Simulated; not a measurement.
# How Y2CF2 (model structure) absorbs and reflects light

What colour and refractive index does Y2CF2 (model structure) have at this level of theory? The cell was made here by substitution or stacking, whether or not such a phase is known. It was built so: All Cl replaced by F and Lu replaced by Y in the R-3m structure of Lu2CCl2.

Program: an electronic-structure code. Level of theory: DFT, PBE, plane-wave PAW, default files, scalar-relativistic, independent-particle optical response without local fields. Results are calculated unless marked as measured.

### 1. Set-up

The structure is trigonal, space group R-3m (No. 166). Conventional cell: a = 3.172 Å, b = 3.172 Å, c = 24.284 Å, α = 90.00°, β = 90.00°, γ = 120.00°. Nearest to Y lie 3 C at 2.16 Å and 3 F at 2.38 Å. F has 3 Y at 2.38 Å nearest. C has 6 Y at 2.16 Å nearest. All Cl replaced by F and Lu replaced by Y in the R-3m structure of Lu2CCl2. Farther neighbours and most contacts between anions are not listed.

### 2. Relaxation

The structure was built or cut out here, so it is relaxed before any spectrum is computed.

This step: DFT, PBE, plane-wave PAW, default files, scalar-relativistic, relaxation.

input.yaml

```yaml
crystal:
  lattice:
    - [1.58609933, 0.91573487, 8.09459221]
    - [-1.58609933, 0.91573487, 8.09459221]
    - [0.0, -1.83146975, 8.09459221]
  atoms:
    - { symbol: "Y", position: [0.88025411, 0.88025411, 0.88025411] }
    - { symbol: "Y", position: [0.11974589, 0.11974589, 0.11974589] }
    - { symbol: F, position: [0.27620644, 0.27620644, 0.27620644] }
    - { symbol: F, position: [0.72379356, 0.72379356, 0.72379356] }
    - { symbol: C, position: [0.5, 0.5, 0.5] }
kpoints:
  mp_grid: { grid: [8, 8, 8] }
scf:
  occupations: { method: fermi_dirac, width: 0.05 }
hamiltonian:
  xc: pbe
  pseudopotentials: { kind: paw }
output:
  forces: true
  stress: true
relax:
  f_tol: 0.02
  max_steps: 50
  cell: {}
```

Launch:

```console
dft run input.yaml --threads 2 --pin off --max-ram 5120MiB --backend cpu --events-out ev --progress --plain --runs-dir out
```

Numbers of over 12 decimals in the logs are rounded to 6 here.

The program printed:

```text
basis.fft_grid_basis auto: the FFT boxes are laid along the combinations [[1, 0, -1], [0, 1, -1], [0, 0, 1]] of the cell's own vectors, 3.172, 3.172 and 8.299 Å long. The dense box has 24×24×60 points. Along the cell's own vectors, as sized, it would have 60×60×60, 6.25 times as many. Of the 12 symmetry operations that the crystal satisfies within crystal.symmetry.tolerance (time reversal apart; of a slab, those that [...]
Engine: dft, aarch64-unknown-linux-gnu
Pseudopotentials: kind: paw
Pseudopotential: Y, paw, valence charge 11, recommended cutoff 420 eV (normal), Y.paw
Pseudopotential: F, paw, valence charge 7, recommended cutoff 420 eV (normal), F.paw
Pseudopotential: C, paw, valence charge 4, recommended cutoff 420 eV (normal), C.paw
Functional definition: PBE
  parameter kappa = 0.804
  parameter beta = 0.066725
  exchange = pbe_x(kappa = kappa, mu = beta*pi^2/3)
  correlation = pbe_c(beta = beta)
Crystal: 5 atoms, lattice volume = 70.542 Å³
Basis set: ecut = 420 eV, 1359 PW (Γ), FFT grids on a1−a3, a2−a3, a3, exchange–correlation on 48×48×120 points (8 copies of the dense FFT grid, shifted against one another)
Bands: 25, of which v1, the nominal top of the filled ones, is band 20 counted from 1 (19 counted from 0)
Symmetry: 12 space group operations
Space group: R-3m (ITA 166), of the structure as read, at distance tolerance 4.1e-5 Å
k-points: 65 of 512
Non-local potential: Y, projectors of the file, l = 0: 3, l = 1: 2, l = 2: 2, l = 3: 1
Non-local potential: F, projectors of the file, l = 0: 2, l = 1: 2, l = 2: 1
Non-local potential: C, projectors of the file, l = 0: 2, l = 1: 2, l = 2: 1
PAW form: soft (Blöchl's): semilocal exchange-correlation on the pseudo side does not see the compensation charge
PAW one-centre angular grid: Y, 590 points (default); XC on 64 Gauss nodes
PAW one-centre angular grid: F, 110 points (default); XC on 64 Gauss nodes
PAW one-centre angular grid: C, 110 points (default); XC on 64 Gauss nodes
Initial density: superposition of atomic densities (neutral atoms: chi_scale 0, normalization atom), corrected by the library's trained network
Initial wavefunctions: pseudopotential atomic-orbital guess
Functional: x = pbe(κ = 0.804, μ = 0.219515), c = pbe(β = 0.066725)
SCF iter   1: F=—  HF=-9566.536247 eV  |F-HF|=—  |Δ(HF+E_count)|=         —  Δρ=6.76e-3  dr2=2.40e-2  ethr=1.77e-3  ⟨swp⟩=7.0  Hψ=7945  notcnv=0
preconditioner: auto → Resta (q_TF=auto, 2.482 Å⁻¹)  ε∞=3.7  [insulator: Δε(μ)=0.479 eV  Ē_g=16.062 eV  σ=0.050 eV  W_gap=0.98  n_scr=18 (ndim 8)  ℏωp=26.5 eV  f_vac=0.158  D(μ)=0.03/eV (n_scr^D=0)  ε∞_Penn≈3.7]
SCF iter   2: F=—  HF=-9566.533734 eV  |F-HF|=—  |Δ(HF+E_count)|=   2.51e-3  Δρ=3.10e-3  dr2=3.66e-3  ethr=6.00e-5  ⟨swp⟩=2.0  Hψ=2964  notcnv=0  defer=16
SCF iter   3: F=—  HF=-9566.534001 eV  |F-HF|=—  |Δ(HF+E_count)|=   2.68e-4  Δρ=1.18e-3  dr2=6.30e-4  ethr=9.16e-6  ⟨swp⟩=2.3  Hψ=2802  notcnv=0  defer=16
SCF iter   4: F=—  HF=-9566.534151 eV  |F-HF|=—  |Δ(HF+E_count)|=   1.50e-4  Δρ=4.05e-4  dr2=6.49e-5  ethr=1.58e-6  ⟨swp⟩=2.0  Hψ=2265  notcnv=0  defer=16
SCF iter   5: F=—  HF=-9566.534156 eV  |F-HF|=—  |Δ(HF+E_count)|=   5.24e-6  Δρ=1.42e-4  dr2=8.75e-6  ethr=1.62e-7  ⟨swp⟩=2.1  Hψ=2729  notcnv=0  defer=16
SCF iter   6: F=—  HF=-9566.534159 eV  |F-HF|=—  |Δ(HF+E_count)|=   2.77e-6  Δρ=3.49e-5  dr2=5.33e-7  ethr=2.19e-8  ⟨swp⟩=2.0  Hψ=2170  notcnv=0  defer=16
SCF iter   7: F=-9566.534160 eV  HF=-9566.534160 eV  |F-HF|=1.70e-8  |Δ(HF+E_count)|=   5.32e-7  Δρ=5.69e-6  dr2=2.92e-8  ethr=2.50e-10  ⟨swp⟩=5.8  Hψ=6520  notcnv=0
SCF 1 converged in 7 iterations: F = -9566.534160 eV  dr2 = 2.92e-8
  greatest PAW one-centre occupation: 0.994 electrons in one spin orbital (limit 2), on the Y atom at site 1 (counted from 0), in its partial waves of l = 0
relax step   1: F+E_penalty+E_count = -9566.53415972 eV  Δ(F+E_penalty+E_count) = +0.000e0 eV  max|allowed force component| = 1.108e1 eV/Å  Δτ_max = 0.0000 Å  P = +50.178 GPa  Ω = 70.542 Å³  (7 SCF iters, dr2 threshold 1.00e-7 eV, accepted)
Crystal: 5 atoms, lattice volume = 76.087 Å³
Basis set: ecut = 420 eV, 1509 PW (Γ), FFT grids on a1−a3, a2−a3, a3, exchange–correlation on 48×48×120 points (8 copies of the dense FFT grid, shifted against one another)
Initial density: handed on by an earlier stage of this run
Initial wavefunctions: those handed on with the density
SCF iter   1: F=—  HF=-9572.115176 eV  |F-HF|=—  |Δ(HF+E_count)|=         —  Δρ=7.75e-2  dr2=1.13e1  ethr=3.10e-3  ⟨swp⟩=8.3  Hψ=8866  notcnv=0
preconditioner: auto → LDOS  [metal: Δε(μ)=0.000 eV  Ē_g=16.767 eV  σ=0.050 eV  W_gap=0.00  n_scr=24 (ndim 8)  ℏωp=25.5 eV  f_vac=0.146  D(μ)=3.07/eV (n_scr^D=30)  β→1.0]
SCF iter   2: F=—  HF=-9570.549585 eV  |F-HF|=—  |Δ(HF+E_count)|=    1.57e0  Δρ=4.65e-2  dr2=1.63e0  ethr=3.10e-3  ⟨swp⟩=4.0  Hψ=4211  notcnv=0  defer=10
preconditioner: auto → Resta (q_TF=auto, 2.451 Å⁻¹)  ε∞=3.4  [insulator: Δε(μ)=0.449 eV  Ē_g=16.378 eV  σ=0.050 eV  W_gap=0.97  n_scr=24 (ndim 8)  ℏωp=25.5 eV  f_vac=0.154  D(μ)=0.10/eV (n_scr^D=0)  ε∞_Penn≈3.4  β→0.5]
SCF iter   3: F=—  HF=-9570.231138 eV  |F-HF|=—  |Δ(HF+E_count)|=   3.18e-1  Δρ=1.73e-2  dr2=2.69e-1  ethr=3.10e-3  ⟨swp⟩=2.9  Hψ=3493  notcnv=0  defer=36
SCF iter   4: F=—  HF=-9570.201258 eV  |F-HF|=—  |Δ(HF+E_count)|=   2.99e-2  Δρ=5.90e-3  dr2=1.20e-2  ethr=6.73e-4  ⟨swp⟩=2.2  Hψ=2615  notcnv=0  defer=44
SCF iter   5: F=—  HF=-9570.206178 eV  |F-HF|=—  |Δ(HF+E_count)|=   4.92e-3  Δρ=2.16e-3  dr2=2.72e-3  ethr=2.99e-5  ⟨swp⟩=2.8  Hψ=2958  notcnv=0  defer=44
SCF iter   6: F=—  HF=-9570.206212 eV  |F-HF|=—  |Δ(HF+E_count)|=   3.41e-5  Δρ=5.17e-4  dr2=1.73e-4  ethr=6.80e-6  ⟨swp⟩=2.2  Hψ=2471  notcnv=0  defer=44
SCF iter   7: F=—  HF=-9570.206302 eV  |F-HF|=—  |Δ(HF+E_count)|=   9.02e-5  Δρ=1.09e-4  dr2=1.14e-5  ethr=4.33e-7  ⟨swp⟩=2.0  Hψ=2252  notcnv=0  defer=44
SCF iter   8: F=—  HF=-9570.206313 eV  |F-HF|=—  |Δ(HF+E_count)|=   1.07e-5  Δρ=2.10e-5  dr2=6.83e-7  ethr=2.86e-8  ⟨swp⟩=2.0  Hψ=2228  notcnv=0  defer=44
SCF iter   9: F=-9570.206313 eV  HF=-9570.206313 eV  |F-HF|=1.15e-8  |Δ(HF+E_count)|=   3.97e-7  Δρ=3.53e-6  dr2=2.30e-8  ethr=1.25e-9  ⟨swp⟩=4.5  Hψ=5496  notcnv=0
SCF 2 converged in 9 iterations: F = -9570.206313 eV  dr2 = 2.30e-8
relax step   2: F+E_penalty+E_count = -9570.20631334 eV  Δ(F+E_penalty+E_count) = -3.672e0 eV  max|allowed force component| = 1.865e0 eV/Å  Δτ_max = 0.1928 Å  P = +21.216 GPa  Ω = 76.087 Å³  energy of the carried Pulay correction = -1.384e-2 eV  (9 SCF iters, dr2 threshold 5.00e-7 eV, accepted)
Crystal: 5 atoms, lattice volume = 82.417 Å³
[...]
relax step   7: F+E_penalty+E_count = -9571.26739049 eV  Δ(F+E_penalty+E_count) = -4.731e-4 eV  max|allowed force component| = 6.954e-3 eV/Å  Δτ_max = 0.0055 Å  P = -0.041 GPa  Ω = 83.395 Å³  energy of the carried Pulay correction = -3.057e-2 eV  (7 SCF iters, dr2 threshold 5.93e-8 eV, accepted)
relax step   8: F+E_penalty+E_count = -9571.41945599 eV  Δ(F+E_penalty+E_count) = -1.521e-1 eV  max|allowed force component| = 1.126e-3 eV/Å  Δτ_max = 0.0000 Å  P = +2.398 GPa  Ω = 83.395 Å³  stress off target by 3.27e0 GPa  SCF on the basis re-selected at this cell (its energy is not comparable with the rows above)  (8 SCF iters)
relax step   9: F+E_penalty+E_count = -9571.43665644 eV  Δ(F+E_penalty+E_count) = -1.720e-2 eV  max|allowed force component| = 2.486e-3 eV/Å  Δτ_max = 0.0469 Å  P = +0.559 GPa  Ω = 85.967 Å³  energy of the carried Pulay correction = -6.224e-3 eV  (7 SCF iters, dr2 threshold 5.00e-7 eV, accepted)
relax step  10: F+E_penalty+E_count = -9571.43350718 eV  Δ(F+E_penalty+E_count) = +3.149e-3 eV  max|allowed force component| = 6.062e-2 eV/Å  Δτ_max = 0.0324 Å  P = -0.129 GPa  Ω = 87.662 Å³  energy of the carried Pulay correction = -1.139e-2 eV  (7 SCF iters, dr2 threshold 5.00e-7 eV, accepted)
relax step  11: F+E_penalty+E_count = -9571.43307805 eV  Δ(F+E_penalty+E_count) = +4.291e-4 eV  max|allowed force component| = 9.301e-3 eV/Å  Δτ_max = 0.0180 Å  P = -0.017 GPa  Ω = 88.029 Å³  energy of the carried Pulay correction = -1.261e-2 eV  (7 SCF iters, dr2 threshold 4.04e-7 eV, accepted)
relax step  12: F+E_penalty+E_count = -9571.43282968 eV  Δ(F+E_penalty+E_count) = +2.484e-4 eV  max|allowed force component| = 4.349e-4 eV/Å  Δτ_max = 0.0036 Å  P = +0.001 GPa  Ω = 88.109 Å³  energy of the carried Pulay correction = -1.288e-2 eV  (7 SCF iters, dr2 threshold 9.20e-9 eV, accepted)
relax step  13: F+E_penalty+E_count = -9571.44737665 eV  Δ(F+E_penalty+E_count) = -1.455e-2 eV  max|allowed force component| = 3.584e-4 eV/Å  Δτ_max = 0.0000 Å  P = +0.088 GPa  Ω = 88.109 Å³  stress off target by 1.96e-1 GPa  SCF on the basis re-selected at this cell (its energy is not comparable with the rows above)  (7 SCF iters)
relax step  14: F+E_penalty+E_count = -9571.44608268 eV  Δ(F+E_penalty+E_count) = +1.294e-3 eV  max|allowed force component| = 7.069e-3 eV/Å  Δτ_max = 0.0270 Å  P = +0.032 GPa  Ω = 89.063 Å³  energy of the carried Pulay correction = -2.075e-3 eV  (8 SCF iters, dr2 threshold 9.56e-8 eV, accepted)
relax step  15: F+E_penalty+E_count = -9571.44499926 eV  Δ(F+E_penalty+E_count) = +1.083e-3 eV  max|allowed force component| = 9.691e-3 eV/Å  Δτ_max = 0.0143 Å  P = -0.010 GPa  Ω = 89.577 Å³  energy of the carried Pulay correction = -3.278e-3 eV  (7 SCF iters, dr2 threshold 2.91e-8 eV, accepted)
relax step  16: F+E_penalty+E_count = -9571.44868315 eV  Δ(F+E_penalty+E_count) = -3.684e-3 eV  max|allowed force component| = 9.748e-3 eV/Å  Δτ_max = 0.0000 Å  P = +0.015 GPa  Ω = 89.577 Å³  stress off target by 7.37e-2 GPa  SCF on the basis re-selected at this cell (its energy is not comparable with the rows above)  (7 SCF iters)
relax step  17: F+E_penalty+E_count = -9571.44800348 eV  Δ(F+E_penalty+E_count) = +6.797e-4 eV  max|allowed force component| = 1.816e-3 eV/Å  Δτ_max = 0.0114 Å  P = +0.006 GPa  Ω = 89.997 Å³  energy of the carried Pulay correction = -8.753e-4 eV  (7 SCF iters, dr2 threshold 1.36e-8 eV, accepted)
relax step  18: F+E_penalty+E_count = -9571.44712498 eV  Δ(F+E_penalty+E_count) = +8.785e-4 eV  max|allowed force component| = 4.054e-3 eV/Å  Δτ_max = 0.0126 Å  P = +0.006 GPa  Ω = 90.431 Å³  energy of the carried Pulay correction = -1.817e-3 eV  (9 SCF iters, accepted)
iter 1 solved again at ethr=2.29e-8 eV; its pass at ethr=3.10e-3 eV (dr2=9.15e-6 eV) is discarded
SCF iter   1: F=—  HF=-9571.449071 eV  |F-HF|=—  |Δ(HF+E_count)|=         —  Δρ=9.22e-5  dr2=1.07e-6  ethr=2.29e-8  ⟨swp⟩=4.1  Hψ=12712  notcnv=0
preconditioner: auto → Resta (q_TF=auto, 2.381 Å⁻¹)  ε∞=3.1  [insulator: Δε(μ)=1.116 eV  Ē_g=16.221 eV  σ=0.050 eV  W_gap=1.00  n_scr=24 (ndim 8)  ℏωp=23.4 eV  f_vac=0.189  D(μ)=0.00/eV (n_scr^D=0)  ε∞_Penn≈3.1]
SCF iter   2: F=—  HF=-9571.449108 eV  |F-HF|=—  |Δ(HF+E_count)|=   3.75e-5  Δρ=4.18e-5  dr2=3.10e-7  ethr=2.69e-9  ⟨swp⟩=2.0  Hψ=2636  notcnv=0
SCF iter   3: F=—  HF=-9571.449111 eV  |F-HF|=—  |Δ(HF+E_count)|=   2.75e-6  Δρ=1.87e-5  dr2=3.79e-8  ethr=7.75e-10  ⟨swp⟩=2.0  Hψ=2023  notcnv=0
SCF iter   4: F=—  HF=-9571.449112 eV  |F-HF|=—  |Δ(HF+E_count)|=   5.73e-7  Δρ=9.68e-7  dr2=8.39e-10  ethr=9.46e-11  ⟨swp⟩=2.0  Hψ=2745  notcnv=0
SCF iter   5: F=—  HF=-9571.449112 eV  |F-HF|=—  |Δ(HF+E_count)|=  3.46e-11  Δρ=4.37e-7  dr2=1.41e-10  ethr=2.10e-12  ⟨swp⟩=2.0  Hψ=2275  notcnv=0
SCF iter   6: F=-9571.449112 eV  HF=-9571.449112 eV  |F-HF|=5.46e-12  |Δ(HF+E_count)|=  6.91e-11  Δρ=1.18e-7  dr2=1.19e-11  ethr=1.00e-12  ⟨swp⟩=4.0  Hψ=5136  notcnv=0
SCF 19 converged in 6 iterations: F = -9571.449112 eV  dr2 = 1.19e-11
relax step  19: F+E_penalty+E_count = -9571.44911166 eV  Δ(F+E_penalty+E_count) = -1.987e-3 eV  max|allowed force component| = 4.081e-3 eV/Å  Δτ_max = 0.0000 Å  P = +0.018 GPa  Ω = 90.431 Å³  stress off target by 4.08e-2 GPa  SCF on the basis re-selected at this cell (its energy is not comparable with the rows above)  (6 SCF iters)
basis re-selected at this cell: Δ(F+E_penalty+E_count) = -1.987e-3 eV, ΔP = +0.012 GPa vs the last step (what re-selecting the basis moved, of the pressure what is left beyond the Pulay correction that the steps carried, after the strain that the cell walked since its last selection, with what the two solves' SCF thresholds leave and, on support functions, any second-order correction that the steps lacked; it is no m [...]
SCF converged after 6 iterations
Free energy (F): -9571.449112 eV
Harris-Foulkes:  -9571.449112 eV  (|F-HF|=5.46e-12)
Internal energy: -9571.449110 eV  (E = F + TS)
E sigma→0 (E₀):  -9571.449111 eV
Entropy (-TS):   -0.000002 eV (-0.000 meV/atom)
Fermi energy:    8.194723 eV
--- Per-component energies (eV) ---
  E_band       = -305.632878
  E_kinetic    = 1113.238980
  E_local      = -3009.635967  (includes V_loc(G=0)·N_el)
  E_nonlocal   = 272.294000
  E_hartree    = 1114.405075
  E_xc         = -557.404837
  E_vxc        = -666.233194  (∫ρ·V_xc dr)
  E_paw        = -6150.091755  (= ΣΔE_a)
  E_vpaw       = -244.111073  (= ΣTr[D̂ρ^β])
  E_aug_tail   = 0.004128  (compensation charges beyond the density's cutoff)
  E_ewald      = -2354.258734
  E_smearing   = -0.000002  (= −TS)
  E_closure    = -0.000000  (closes the sum)
  Σ components = -9571.449112   (vs F -9571.449112, Δ=0.00e0)
--- Forces (eV/Å), atoms counted from 1 ---
  atom   1  Y      0.00000000     0.00000000    -0.00408119
  atom   2  Y      0.00000000    -0.00000000     0.00408119
  atom   3  F      0.00000000    -0.00000000     0.00144786
  atom   4  F      0.00000000     0.00000000    -0.00144786
  atom   5  C      0.00000000     0.00000000     0.00000000
  max |Σ_I F_I| component: 8.67e-19 eV/Å
--- Stress (GPa, compression-positive) ---
        0.007226       0.000000       0.000000
        0.000000       0.007226      -0.000000
        0.000000      -0.000000       0.040810
  P = ⅓ Tr σ = 0.0184 GPa (0.184 kbar)
--- Relaxed structure (15 steps of the walk, 15 accepted, 4 SCFs on fresh bases) ---
  F+E_penalty+E_count = -9571.44911166 eV   max|allowed force component| = 4.081e-3 eV/Å   (the final SCF, on the basis selected at the relaxed cell)
  cell:  # Å, volume = 90.4311 Å³
    - [1.787114, 1.031791, 8.173773]
    - [-1.787114, 1.031791, 8.173773]
    - [0, -2.063581, 8.173773]
  atoms:
    - { symbol: Y, position: [0.889281, 0.889281, 0.889281] }
    - { symbol: Y, position: [0.110719, 0.110719, 0.110719] }
    - { symbol: F, position: [0.270406, 0.270406, 0.270406] }
    - { symbol: F, position: [0.729594, 0.729594, 0.729594] }
    - { symbol: C, position: [0.500000, 0.500000, 0.5] }
```

Wall time 72 s (2 threads of Arm Neoverse V1, shared host); peak memory 0.44 GiB; 2.4 min of CPU time.

The steps of the relaxation:

| step | energy less that of the first step (eV) | largest force component (eV/Å) | pressure (GPa) | volume (Å³) |
| --- | --- | --- | --- | --- |
| 1 | 0.0000 | 11.0817 | 50.18 | 70.54 |
| 2 | -3.6722 | 1.8645 | 21.22 | 76.09 |
| 3 | -4.5066 | 1.0009 | 9.67 | 82.42 |
| 4 | -4.7114 | 0.1894 | 1.62 | 85.55 |
| 5 | -4.7286 | 0.0906 | 0.20 | 84.50 |
| 6 | -4.7328 | 0.0308 | -0.07 | 83.58 |
| 7 | -4.7332 | 0.0070 | -0.04 | 83.40 |
| 8* | -4.8853 | 0.0011 | 2.40 | 83.40 |
| 9 | -4.9025 | 0.0025 | 0.56 | 85.97 |
| 10 | -4.8993 | 0.0606 | -0.13 | 87.66 |
| 11 | -4.8989 | 0.0093 | -0.02 | 88.03 |
| 12 | -4.8987 | 0.0004 | 0.00 | 88.11 |
| 13* | -4.9132 | 0.0004 | 0.09 | 88.11 |
| 14 | -4.9119 | 0.0071 | 0.03 | 89.06 |
| 15 | -4.9108 | 0.0097 | -0.01 | 89.58 |
| 16* | -4.9145 | 0.0097 | 0.01 | 89.58 |
| 17 | -4.9138 | 0.0018 | 0.01 | 90.00 |
| 18 | -4.9130 | 0.0041 | 0.01 | 90.43 |
| 19* | -4.9150 | 0.0041 | 0.02 | 90.43 |

Relaxation steps marked * repeat the geometry before them on a plane-wave basis chosen anew for their cell, so energy and pressure can jump there.

The run keeps the 12 symmetry operations that it works with, so distortions that break them were not tested.

| cell as run | before | after | change |
| --- | --- | --- | --- |
| a (Å) | 8.299 | 8.430 | +1.6 % |
| b (Å) | 8.299 | 8.430 | +1.6 % |
| c (Å) | 8.299 | 8.430 | +1.6 % |
| α (°) | 22.04 | 24.48 | +11.1 % |
| β (°) | 22.04 | 24.48 | +11.1 % |
| γ (°) | 22.04 | 24.48 | +11.1 % |
| volume (Å³/atom) | 14.11 | 18.09 | +28.2 % |

The atoms that moved most (Å, as changes of fractional coordinates times the final cell):

| atom | dx | dy | dz | length |
| --- | --- | --- | --- | --- |
| Y1 | 0.000 | 0.000 | 0.221 | 0.221 |
| Y2 | 0.000 | 0.000 | -0.221 | 0.221 |
| F4 | 0.000 | 0.000 | 0.142 | 0.142 |
| F3 | 0.000 | 0.000 | -0.142 | 0.142 |

The relaxation ends with a largest force component of 0.0041 eV/Å and a pressure of 0.02 GPa.

[end of part 1 of 3]

[Logs are printed without paths, hosts, clocks, repeated set-up lines and the standing remarks that a program may print on its own settings, such as how far it seeks lower states.]

[Hosts, paths, dates, database ids (printed as entryN), source tags and the programs' standing remarks are cut or masked in the printed files.]
